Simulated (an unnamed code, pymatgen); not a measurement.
# Powder pattern of Zr2BAs

```cif
data_sample
_cell_length_a 3.55832
_cell_length_b 3.55832
_cell_length_c 18.42940
_cell_angle_alpha 90.0000
_cell_angle_beta 90.0000
_cell_angle_gamma 120.0000
_space_group_name_H-M_alt 'R-3m'
_space_group_IT_number 166
loop_
_space_group_symop_operation_xyz
  'x,y,z'
  '-x,-y,-z'
  '-y,x-y,z'
  'y,-x+y,-z'
  '-x+y,-x,z'
  'x-y,x,-z'
  'y,x,-z'
  '-y,-x,z'
  'x-y,-y,-z'
  '-x+y,y,z'
  '-x,-x+y,-z'
  'x,x-y,z'
  'x+666667/1000000,y+333333/1000000,z+333333/1000000'
  '-x+666667/1000000,-y+333333/1000000,-z+333333/1000000'
  '-y+666667/1000000,x-y+333333/1000000,z+333333/1000000'
  'y+666667/1000000,-x+y+333333/1000000,-z+333333/1000000'
  '-x+y+666667/1000000,-x+333333/1000000,z+333333/1000000'
  'x-y+666667/1000000,x+333333/1000000,-z+333333/1000000'
  'y+666667/1000000,x+333333/1000000,-z+333333/1000000'
  '-y+666667/1000000,-x+333333/1000000,z+333333/1000000'
  'x-y+666667/1000000,-y+333333/1000000,-z+333333/1000000'
  '-x+y+666667/1000000,y+333333/1000000,z+333333/1000000'
  '-x+666667/1000000,-x+y+333333/1000000,-z+333333/1000000'
  'x+666667/1000000,x-y+333333/1000000,z+333333/1000000'
  'x+333333/1000000,y+666667/1000000,z+666667/1000000'
  '-x+333333/1000000,-y+666667/1000000,-z+666667/1000000'
  '-y+333333/1000000,x-y+666667/1000000,z+666667/1000000'
  'y+333333/1000000,-x+y+666667/1000000,-z+666667/1000000'
  '-x+y+333333/1000000,-x+666667/1000000,z+666667/1000000'
  'x-y+333333/1000000,x+666667/1000000,-z+666667/1000000'
  'y+333333/1000000,x+666667/1000000,-z+666667/1000000'
  '-y+333333/1000000,-x+666667/1000000,z+666667/1000000'
  'x-y+333333/1000000,-y+666667/1000000,-z+666667/1000000'
  '-x+y+333333/1000000,y+666667/1000000,z+666667/1000000'
  '-x+333333/1000000,-x+y+666667/1000000,-z+666667/1000000'
  'x+333333/1000000,x-y+666667/1000000,z+666667/1000000'
loop_
_atom_site_label
_atom_site_type_symbol
_atom_site_fract_x
_atom_site_fract_y
_atom_site_fract_z
_atom_site_occupancy
  Zr1 Zr 0.333333 0.666667 0.92759 1
  As1 As 0.666667 0.333333 0.833333 1
  B1 B 0.000000 0.000000 0.000000 1
```

The structure is made up (other elements in a known structure type) and was relaxed with DFT (PBEsol) in that symmetry; it need not be stable.

Predict the lines for neutrons of λ = 1.594 Å (absorption by B left out), 5° to 80° (lines of intensity 2 or more), with no thermal factor.

| 2θ (°) | d (Å) | I | hkl |
| --- | --- | --- | --- |
| 36.257 | 2.5615 | 100.0 | 104 |
| 39.402 | 2.3642 | 4.9 | 015 |
| 45.811 | 2.0477 | 3.1 | 009 |
| 46.926 | 2.0017 | 2.7 | 107 |
| 51.183 | 1.8451 | 48.2 | 018 |
| 53.226 | 1.7792 | 53.5 | 110 |
| 62.524 | 1.5358 | 9.4 | 0 0 12 |
| 65.567 | 1.4719 | 4.1 | 0 1 11 |
| 66.107 | 1.4613 | 36.9 | 024 |
| 72.802 | 1.3430 | 9.0 | 119 |
| 76.462 | 1.2879 | 7.2 | 1 0 13 |
| 76.969 | 1.2807 | 26.8 | 208 |

The strongest lines are 104 at 36.26°, 110 at 53.23° and 018 at 51.18°. Calculated with pymatgen: kinematic powder neutron diffraction, constant wavelength, bound coherent scattering lengths of natural elements, Lorentz factor 1/(sin² θ cos θ), nuclear scattering alone. In this Laue class inequivalent planes fall at the same angle; a line is named by one strong member, which may differ between radiations.

Intensity goes as |F|² × multiplicity × Lorentz factor, with F = Σ b exp(−B s²) × Σ exp 2πi(hx + ky + lz) over the elements, s = sin θ/λ (b in fm):

| hkl | s (Å⁻¹) | Zr: b·T × phase sum | As: b·T × phase sum | B: b·T × phase sum | abs F | m | L | I |
| --- | --- | --- | --- | --- | --- | --- | --- | --- |
| 104 | 0.195 | 7.16 × (5.78) | 6.58 × (3.00) | 5.30 × (3.00) | 77.0 | 6 | 10.9 | 100.0 |
| 0 0 12 | 0.326 | 7.16 × (4.08) | 6.58 × (3.00) | 5.30 × (3.00) | 64.8 | 2 | 4.3 | 9.5 |
| 1 0 13 | 0.388 | 7.16 × (-4.67) | 6.58 × (-3.00) | 5.30 × (3.00) | 37.3 | 6 | 3.3 | 7.2 |

For 104, |F| is 98 % of what all atoms in phase would give; for 1 0 13 it is 47 %.

What the underlying runs cost (Zr2BAs), all on 4 threads of Arm Neoverse V1, shared host:

| program | run | level | atoms | k-mesh | cutoff | wall time |
| --- | --- | --- | --- | --- | --- | --- |
| pymatgen | neutron powder pattern | – | – | – | – | 1.6 s |
| unnamed code | cell relaxation | PBEsol | 4 | 9×9×9 | 420 eV | 19 s |

[Logs are printed without paths, hosts, clocks, repeated set-up lines and the standing remarks that a program may print on its own settings, such as how far it seeks lower states.]

[A formula made up here can match a known compound.]
